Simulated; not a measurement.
# How BiAs (hypothetical, Fm-3m) expands on warming, part 2 of 4

Wanted: α(T), C_P(T) and B(T) of BiAs (hypothetical) in the quasi-harmonic approximation. The crystal structure is hypothetical: it was made by swapping elements on a known structure type.

DFT PBEsol, scalar-relativistic, plane waves, PAW.

So far. Step 2 (Probe on a coarse mesh): The start is under -3.9 GPa at this level and looks like a metal on this mesh.

## (4) A second relaxation

The relaxation is run once more from where the first one ended, as the script does after a large change of volume or of the gap, with mesh and occupations reviewed.

The input, input.yaml:

```yaml
crystal:
  lattice:
    - [2.1009886142, 1.213006342, 3.4322735273]
    - [-2.1009886142, 1.213006342, 3.4322735273]
    - [0.0, -2.426012684, 3.4322735273]
  atoms:
    - { symbol: Bi, position: [0.5, 0.5, 0.5] }
    - { symbol: As, position: [0.0, 0.0, 0.0] }
kpoints:
  mp_grid: { grid: [12, 12, 12] }
hamiltonian:
  xc: pbesol
scf:
  occupations: { method: gaussian, width: 0.01 }
output:
  forces: true
  stress: true
  eigenvalues: true
  write_density: true
  write_potential: true
  elf: true
  volumetric_format: npy
relax:
  adjacent_minimum: "off"
  f_tol: 0.005
  max_steps: 80
  cell: { stress_tol: 0.05 }
```

Started as:

```console
$ dft run input.yaml --threads 4 --pin off --max-ram 8192MiB --backend cpu --events-out ev --progress --plain --runs-dir out
```

Numbers of over 12 decimals in the logs are rounded to 6 here.

The program printed:

```text
[...]
Crystal: 2 atoms, lattice volume = 52.483 Å³
Basis set: ecut = 420 eV, 965 PW (Γ), exchange–correlation on 60×60×60 points (8 copies of the dense FFT grid, shifted against one another)
Bands: 19, of which v1, the nominal top of the filled ones, is band 15 counted from 1 (14 counted from 0)
Symmetry: 12 space group operations
[...]
k-points: 189 of 1728
[...]
SCF iter   1: F=—  HF=-17055.013923 eV  |F-HF|=—  |Δ(HF+E_count)|=         —  Δρ=1.13e-3  dr2=5.11e-4  ethr=1.77e-3  ⟨swp⟩=6.5  Hψ=16860  notcnv=0
[...]
SCF iter   6: F=-17055.012864 eV  HF=-17055.012864 eV  |F-HF|=3.24e-10  |Δ(HF+E_count)|=  1.60e-10  Δρ=6.78e-7  dr2=2.18e-10  ethr=1.20e-11  ⟨swp⟩=6.0  Hψ=22728  notcnv=0
SCF 1 converged in 6 iterations: F = -17055.012864 eV  dr2 = 2.18e-10
[...]
relax step   1: F+E_penalty+E_count = -17055.01286403 eV  Δ(F+E_penalty+E_count) = +0.000e0 eV  max|allowed force component| = 4.028e-28 eV/Å  Δτ_max = 0.0000 Å  P = -0.019 GPa  Ω = 52.483 Å³  (6 SCF iters, dr2 threshold 1.00e-7 eV, accepted)
[...]
SCF iter   1: F=—  HF=-17055.012869 eV  |F-HF|=—  |Δ(HF+E_count)|=         —  Δρ=9.13e-7  dr2=3.72e-10  ethr=1.15e-7  ⟨swp⟩=3.9  Hψ=27602  notcnv=0
eigensolver tolerance schedule: the retry pair's looser diagonalisation over-reported the residual by 92572.68 of it (diagonalisation noise at an unbounded share of the residual, at the tolerance the schedule requests for it); recorded, not acted on — ethr = c·dr2/N_el stays at c = 1.0e-1
[...]
SCF iter   2: F=—  HF=-17055.012864 eV  |F-HF|=—  |Δ(HF+E_count)|=   5.22e-6  Δρ=5.46e-7  dr2=1.67e-10  ethr=1.24e-12  ⟨swp⟩=4.0  Hψ=10190  notcnv=0
[...]
SCF iter   8: F=-17055.012864 eV  HF=-17055.012864 eV  |F-HF|=0.00e0  |Δ(HF+E_count)|=  7.28e-12  Δρ=5.77e-10  dr2=1.68e-16  ethr=1.00e-12  ⟨swp⟩=2.7  Hψ=11169  notcnv=0
SCF 2 converged in 8 iterations: F = -17055.012864 eV  dr2 = 1.68e-16
relax step   2: F+E_penalty+E_count = -17055.01286403 eV  Δ(F+E_penalty+E_count) = -2.510e-10 eV  max|allowed force component| = 4.071e-28 eV/Å  Δτ_max = 0.0000 Å  P = -0.019 GPa  Ω = 52.483 Å³  stress off target by 3.55e-2 GPa  SCF on the basis re-selected at this cell (its energy is not comparable with the rows above)  (8 SCF iters)
basis re-selected at this cell: Δ(F+E_penalty+E_count) = -2.510e-10 eV, ΔP = -0.000 GPa vs the last step (what re-selecting the basis moved, of the pressure what is left beyond the Pulay correction that the steps carried, after the strain that the cell walked since its last selection, with what the two solves' SCF thresholds leave and, on support functions, any second-order correction that the steps lacked; it is no  [...]
SCF converged after 8 iterations
Free energy (F): -17055.012864 eV
[...]
Internal energy: -17055.012864 eV  (E = F + TS)
E sigma→0 (E₀):  -17055.012864 eV
Fermi energy:    10.957330 eV
[...]
--- Stress (GPa, compression-positive) ---
       -0.011019       0.000000      -0.000000
       -0.000000      -0.011019       0.000000
        0.000000      -0.000000      -0.035462
  P = ⅓ Tr σ = -0.0192 GPa (-0.192 kbar)
--- Band table (eV; the first three rows and the last of 189) ---
  k-point 0: bands = [... 11 lower, 4.6650, 9.3446, 9.3493, 9.3493, 14.7722, 14.7722, 14.7738, 16.7086]
  k-point 1: bands = [... 11 lower, 4.3894, 9.3661, 9.3702, 9.4805, 14.3401, 14.4155, 14.4166, 16.5214]
  k-point 2: bands = [... 11 lower, 3.6829, 9.4352, 9.4390, 9.7648, 13.4912, 13.6397, 13.6402, 16.4618]
  k-point 188: bands = [... 11 lower, 0.0142, 10.2728, 10.2728, 10.7588, 11.0036, 11.0090, 11.0090, 19.8667]
--- Relaxed structure (1 steps of the walk, 1 accepted, 1 SCFs on fresh bases) ---
[...]
cell:  # Å, volume = 52.4832 Å³
    - [2.100989, 1.213006, 3.4322735273]
    - [-2.100989, 1.213006, 3.4322735273]
    - [0.0, -2.426013, 3.4322735273]
  atoms:
    - { symbol: Bi, position: [0.500000, 0.500000, 0.500000] }
    - { symbol: As, position: [0.0, 0.0, 0.0] }
```

Run time: 5.1 s. Hardware: 4 threads of Arm Neoverse V2, shared host; peak memory 0.49 GiB; 19 s of CPU time.

Little changed from the start: no atom moved by 0.005 Å and no cell edge by 0.1 %.

This step gave:

```
pressure          : -0.01917 GPa
gap on the k-mesh : 0.08748 eV
```

Electrostatic potential energy in the ac plane of the conventional cell at fractional y = 0.333, with atoms of Bi and As within 0.2 Å of it. With pseudopotentials it is smooth inside the atoms' cores, unlike the true potential.

Values in eV, 24 rows by 14 columns, each cell a mean:
```
 12  11  10  11  12  12  12  11  10   9  10  11  12  12
 12  12  12  12  12  11   8   3  -4  -8  -5   1   7  11
 11  13  13  13  12   8  -1 -22 -43 -48 -45 -27  -4   7
 11  13  14  13  11   5 -10 -45 -53 -53 -53 -49 -18   3
 11  13  14  13  11   6  -7 -40 -53 -53 -53 -45 -14   4
 12  13  13  13  12  10   4 -10 -28 -35 -30 -13   1   9
 12  12  12  12  12  12  10   7   3   2   3   6  10  12
 12  11  10  10  11  13  13  13  12  12  12  12  13  13
 12  10  10  10  11  13  14  14  14  14  14  14  14  13
 12  10  10  10  11  13  14  14  15  15  15  14  14  13
 10   9   8   8  10  12  13  14  14  15  14  14  13  12
  9   6   5   6   8  11  13  14  14  14  14  14  13  11
  9   7   6   7   9  11  12  13  12  12  12  13  12  11
 11  10  10  10  11  12  11   8   3   1   3   7  10  12
 12  13  12  13  12  11   5  -5  -2   2  -1  -5   3  10
 13  14  14  14  13  10  -1  -3  13  15  14   1  -4   8
 13  13  13  13  13  10   1  -5   9  14  11  -2  -2   9
 12  12  12  12  12  11   8   0  -4  -4  -4  -2   7  11
 10   9   8   9  10  11  12  10   8   7   8  10  12  12
  9   7   5   6   8  11  12  13  13  13  13  13  13  11
  9   7   6   7   9  11  13  14  14  14  14  14  13  12
 11  10   9   9  11  12  13  14  14  15  15  14  14  13
 12  11  10  10  12  13  14  14  14  14  14  14  14  13
 12  10   9  10  11  13  14  14  14  14  14  14  14  13
```
Columns run along a (4.2 Å; values clipped at the 3rd and 97th percentile), rows up along c (10.3 Å), edges of the conventional cell, whose origin can differ from the input's. Atoms in or near the plane, at fractional coordinates: Bi at (0.67, 0.83), As at (0.67, 0.33).

Valence density in the ac plane of the conventional cell at fractional y = 0.333, with atoms of Bi and As within 0.2 Å of it. It is the smooth field of the valence electrons, not physical close to the nuclei.

Values in e/Å³, 24 rows by 14 columns, each cell a mean:
```
 0  0  0  0  0  0  0  0  0  0  0  0  0  0
 0  0  0  0  0  0  0  0  1  1  1  0  0  0
 0  0  0  0  0  0  1  2  3  4  3  2  1  0
 0  0  0  0  0  0  1  3  6  7  6  4  1  0
 0  0  0  0  0  0  1  3  5  6  6  3  1  0
 0  0  0  0  0  0  0  1  2  2  2  1  0  0
 0  0  0  0  0  0  0  0  0  0  0  0  0  0
 0  0  0  0  0  0  0  0  0  0  0  0  0  0
 0  0  0  0  0  0  0  0  0  0  0  0  0  0
 0  0  0  0  0  0  0  0  0  0  0  0  0  0
 0  0  0  0  0  0  0  0  0  0  0  0  0  0
 0  0  0  0  0  0  0  0  0  0  0  0  0  0
 0  0  0  0  0  0  0  0  0  0  0  0  0  0
 0  0  0  0  0  0  0  0  0  1  0  0  0  0
 0  0  0  0  0  0  0  1  3  5  3  1  0  0
 0  0  0  0  0  0  1  3 13 24 16  4  1  0
 0  0  0  0  0  0  1  2  9 16 11  3  1  0
 0  0  0  0  0  0  0  1  1  2  1  1  0  0
 0  0  0  0  0  0  0  0  0  0  0  0  0  0
 0  0  0  0  0  0  0  0  0  0  0  0  0  0
 0  0  0  0  0  0  0  0  0  0  0  0  0  0
 0  0  0  0  0  0  0  0  0  0  0  0  0  0
 0  0  0  0  0  0  0  0  0  0  0  0  0  0
 0  0  0  0  0  0  0  0  0  0  0  0  0  0
```
Columns run along a (4.2 Å), rows up along c (10.3 Å), edges of the conventional cell, whose origin can differ from the input's. Atoms in or near the plane, at fractional coordinates: Bi at (0.67, 0.83), As at (0.67, 0.33).

ELF in the ac plane of the conventional cell at fractional y = 0.333, with atoms of Bi and As within 0.2 Å of it. It is the smooth field of the valence electrons, not physical close to the nuclei.

Ten even steps from '0' (0.04) to '9' (0.65), each cell a mean:
```
68887533333334
56665445565544
33333456434565
31113564121465
32123465212465
44444456555654
57776444555444
78887532222234
68887521000124
56765320000013
45554310000012
45554321111123
44544335666543
43434579999975
42224799877998
52124898434799
52124898535899
43234699989997
44444457898864
44554333444323
45554311000113
45554310000013
67776420000013
78887521111124
```
Columns run along a (4.2 Å), rows up along c (10.3 Å), edges of the conventional cell, whose origin can differ from the input's. Atoms in or near the plane, at fractional coordinates: Bi at (0.67, 0.83), As at (0.67, 0.33).

## (5) Relaxing to small residual forces and stress

The relaxation is repeated with tighter thresholds on force and stress, since phonons are sensitive to what is left; a change of mesh or smearing in the input moves the cell too.

input.yaml, the sections that differ from step 4:

```yaml
output:
  forces: true
  stress: true
  eigenvalues: true
relax:
  adjacent_minimum: "off"
  f_tol: 0.001
  max_steps: 60
  cell: { stress_tol: 0.01 }
# crystal, kpoints, hamiltonian, scf: as in step 4
```

The program printed:

```text
[...]
Crystal: 2 atoms, lattice volume = 52.483 Å³
Basis set: ecut = 420 eV, 965 PW (Γ), exchange–correlation on 60×60×60 points (8 copies of the dense FFT grid, shifted against one another)
Bands: 19, of which v1, the nominal top of the filled ones, is band 15 counted from 1 (14 counted from 0)
Symmetry: 12 space group operations
[...]
k-points: 189 of 1728
[...]
k-point 188: bands = [... 11 lower, 0.0182, 10.2752, 10.2752, 10.7607, 11.0062, 11.0110, 11.0110, 19.8736]
--- Relaxed structure (3 steps of the walk, 3 accepted, 1 SCFs on fresh bases) ---
[...]
cell:  # Å, volume = 52.4691 Å³
    - [2.101082, 1.213060, 3.431048]
    - [-2.101082, 1.213060, 3.431048]
    - [0, -2.426121, 3.431048]
  atoms:
    - { symbol: Bi, position: [0.500000, 0.500000, 0.500000] }
    - { symbol: As, position: [0, 0, 0] }
[key lines of the parts left out:]
SCF converged after 11 iterations
Free energy (F): -17055.012868 eV
Fermi energy:    10.962314 eV
P = ⅓ Tr σ = -0.0002 GPa (-0.002 kbar)
```

Elapsed: 9.1 s, on 4 threads; peak memory 0.49 GiB.

Little changed from the start: no atom moved by 0.005 Å and no cell edge by 0.1 %.

This step gave:

| Item | Value |
| --- | --- |
| pressure | -1.59e-4 GPa |
| gap on the k-mesh | 0.08894 eV |
| volume per atom | 26.23 Å³ |

The residual pressure is -1.6e-4 GPa, small enough for phonons.

## (6) A run with changed settings: basis.xc_grid = 1

One run with other settings shows how much the ground state depends on them.

This step: DFT PBEsol, scalar-relativistic, plane waves, PAW; settings changed.

input.yaml, the sections that differ from step 5:

```yaml
crystal:
  lattice:
    - [2.1010823625, 1.2130604676, 3.4310482122]
    - [-2.1010823625, 1.2130604676, 3.4310482122]
    - [0.0, -2.4261209352, 3.4310482122]
  atoms:
    - { symbol: Bi, position: [0.5, 0.5, 0.5] }
    - { symbol: As, position: [0.0, 0.0, 0.0] }
output:
  forces: true
  eigenvalues: true
  stress: true
basis:
  xc_grid: 1
# kpoints, hamiltonian, scf: as in step 5
# relax: removed
```

The program printed:

```text
Warning: crystal.lattice, of which some number shows no typed digit to judge by, misses the space group found at crystal.symmetry.tolerance 1.0e-5 by more than rounding, which is why this is a warning: the operation that it misses by the most changes a squared length by the fraction 2.70e-6, and from 1e-6 on that is taken for a strain and not for rounding. The run uses the lattice that is a stretch of the typed one, with no rotation, onto the one that keeps every operation to a double's rounding (on a very oblique basis the stretch itself rounds by more); the deck's lattice vector that moved farthest moved by 3.48e-6 Å. [rest of the remark cut]
[...]
Crystal: 2 atoms, lattice volume = 52.469 Å³
Basis set: ecut = 420 eV, 965 PW (Γ)
Bands: 19, of which v1, the nominal top of the filled ones, is band 15 counted from 1 (14 counted from 0)
Symmetry: 48 space group operations
[...]
k-points: 72 of 1728
[...]
SCF iter   1: F=—  HF=-17055.013952 eV  |F-HF|=—  |Δ(HF+E_count)|=         —  Δρ=1.13e-3  dr2=5.09e-4  ethr=1.77e-3  ⟨swp⟩=6.5  Hψ=6359  notcnv=0
[...]
SCF iter   6: F=-17055.012866 eV  HF=-17055.012866 eV  |F-HF|=2.51e-10  |Δ(HF+E_count)|=  3.49e-10  Δρ=6.16e-7  dr2=1.78e-10  ethr=1.15e-11  ⟨swp⟩=2.1  Hψ=5096  notcnv=0
SCF 1 converged in 6 iterations: F = -17055.012866 eV  dr2 = 1.78e-10
[...]
SCF converged after 6 iterations
Free energy (F): -17055.012866 eV
[...]
Internal energy: -17055.012866 eV  (E = F + TS)
E sigma→0 (E₀):  -17055.012866 eV
Fermi energy:    10.962320 eV
[...]
--- Stress (GPa, compression-positive) ---
       -0.000168      -0.000000       0.000000
       -0.000000      -0.000168      -0.000000
        0.000000      -0.000000      -0.000168
  P = ⅓ Tr σ = -0.0002 GPa (-0.002 kbar)
--- Band table (eV; the first three rows and the last of 72) ---
  k-point 0: bands = [... 11 lower, 4.6708, 9.3516, 9.3516, 9.3516, 14.7780, 14.7780, 14.7780, 16.7167]
  k-point 1: bands = [... 11 lower, 4.3949, 9.3725, 9.3725, 9.4836, 14.3457, 14.4212, 14.4212, 16.5249]
  k-point 2: bands = [... 11 lower, 3.6877, 9.4415, 9.4415, 9.7687, 13.4968, 13.6450, 13.6450, 16.4658]
  k-point 71: bands = [... 11 lower, 0.6978, 5.9919, 5.9919, 10.8713, 11.6239, 16.3642, 16.3642, 18.0463]
```

It took 0.92 s on 4 threads; peak memory 0.38 GiB; 3 s of CPU time.

This step gave:

* pressure: -1.68e-4 GPa
* gap on the k-mesh: 0.08895 eV

The run ends at a pressure of 0.00 GPa.

## (7) A faulty attempt

This input was changed on purpose, to see how the program answers.

This step: DFT PBEsol, scalar-relativistic, plane waves, PAW.

input.yaml: that of step 6 with these lines changed.

```diff
@@ -14,7 +14,8 @@
   occupations: { method: gaussian, width: 0.01 }
+  max_iter: 100
 output:
-  forces: true
   eigenvalues: true
-  stress: true
-basis:
-  xc_grid: 1
+phonons:
+  method: dfpt
+  qmesh: [3, 3, 3]
+  thermal_expansion: "~"
```

The program printed:

```text
Error: YAML parse error: error: line 21 column 22: expected mapping start
  --> <input>:21:22
   |
19 |   method: dfpt
20 |   qmesh: [3, 3, 3]
21 |   thermal_expansion: "~"
   |                      ^ expected mapping start
```

It took 0.02 s on 4 threads; peak memory 0.022 GiB.

The run ended with an error.

The program's message: “Error: YAML parse error: error: line 21 column 22: expected mapping start
  --> <input>:21:22
   |
19 |   method: dfpt
20 |   qmesh: [3, 3, 3]
21 |   thermal_expansion: "~"
   |                      ^ …”

The fault put into the input: a string where a block is expected.

(Part 2 of 4 ends here.)

[Logs are printed without paths, hosts, clocks, repeated set-up lines and the standing remarks that a program may print on its own settings, such as how far it seeks lower states.]

[Hosts, paths, dates, database ids (printed as entryN), source tags and the programs' standing remarks are cut or masked in the printed files.]

[A step with changed settings may run another functional than the one named; its input shows which.]
